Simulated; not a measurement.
SnGe (honeycomb monolayer), computed twice by G0W0.

The cell holds 2 atoms: 1 Sn and 1 Ge. Its edges and angles: a = 4.302 Å, b = 4.302 Å, c = 24.700 Å, α = 90.0°, β = 90.0°, γ = 120.0°. Vacuum lies along c.

```
Sn Ge
1.0
     4.30157    0.00000    0.00000
    -2.15078    3.72527    0.00000
     0.00000    0.00000   24.70000
Sn Ge
1 1
Cartesian
  0.0000 2.4835 11.9757
  2.1508 1.2418 12.7243
```

The structure was relaxed with PBEsol. The runs that relaxed it are not among those shown.

The first (start PBEsol, 6×6×1 mesh, 767 empty bands, screening to 90 eV, PAW set soft_1 files; 8 threads of Arm Neoverse V2, shared host) gave, on its mesh: starting gap 0.20 eV, G0W0 gap 0.24 eV, mean of 1 + 4πα/V (set by the cell height) 96.79, 6.4 min.

Question: The second changes empty bands from 767 to 126 and screening cutoff (eV) from 90.0 to 27.0. What does it give?

It gave: starting gap 0.20 eV, G0W0 gap 0.22 eV, mean of 1 + 4πα/V (set by the cell height) 98.14, 15 s. The G0W0 gap moves by −0.02 eV, +0.00 eV from the start and −0.02 eV from the correction. Σc changes by +0.34 eV at the valence top and +0.32 eV at the conduction bottom, and Σx − Vxc between them by +0.00 eV.

Limits: not at the basis limit; coarse mesh for a sheet; no spin-orbit coupling.

[Paths, hosts, dates, memory and timing lines, banners, echoed tables and standing remarks are left out of the program output.]

[Logs are printed without paths, hosts, clocks, repeated set-up lines and the standing remarks that a program may print on its own settings, such as how far it seeks lower states.]

[Runs of the session that timed out or met a known fault of the program may be left out.]

[Cells called generated may have been cut or substituted from an entry of the Crystallography Open Database or the Materials Project.]

[Hosts, paths, dates, database ids (printed as entryN), source tags and the programs' standing remarks are cut or masked in the printed files.]
